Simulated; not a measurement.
Entries from a set of simulations; values are calculated unless marked as measured.

```
! title: Stretching the linear Se chain
! method: DFT RPBE, plane waves, PAW; relaxation of a chain's period (and 1 further level or step)
! program: unnamed code
! settings of one run: cutoff 420 eV, 1×1×36 k-mesh, Fermi-Dirac occupations, smearing width 0.05 eV, collinear spin, starting moments 0.3 μB
! cost: 11 runs, 2.4 min in all on 4 threads of Arm Neoverse V2, shared host (the runs of this entry)
! notes: Values taken over the cell’s volume include its vacuum. The program’s warnings: seeded moment not kept. No search over magnetic orders was made; another may lie lower. For the perfect chain only parallel moments were started; its antiparallel and spiral orders were not tested. The lead’s cell of one atom keeps the chain straight and evenly spaced; a zigzag or dimerised form may lie lower.
! relaxed cell length: 2.385 Å
! conductance at period × 0.88: 3.00 G₀
! conductance at period × 1.0: 3.00 G₀
! conductance at period × 1.13: 3.00 G₀
! conductance at period × 1.3: 2.00 G₀
! absolute moment at period × 0.88: 0 μB
! absolute moment at period × 1.0: 0 μB
! absolute moment at period × 1.3: 1.17 μB
CELL_PARAMETERS angstrom
7.50000 0.00000 0.00000
0.00000 7.50000 0.00000
0.00000 0.00000 2.38518
ATOMIC_POSITIONS crystal
Se 0.50000 0.50000 0.00000
```

[Logs are printed without paths, hosts, clocks, repeated set-up lines and the standing remarks that a program may print on its own settings, such as how far it seeks lower states.]

[Hosts, paths, dates, database ids (printed as entryN), source tags and the programs' standing remarks are cut or masked in the printed files.]
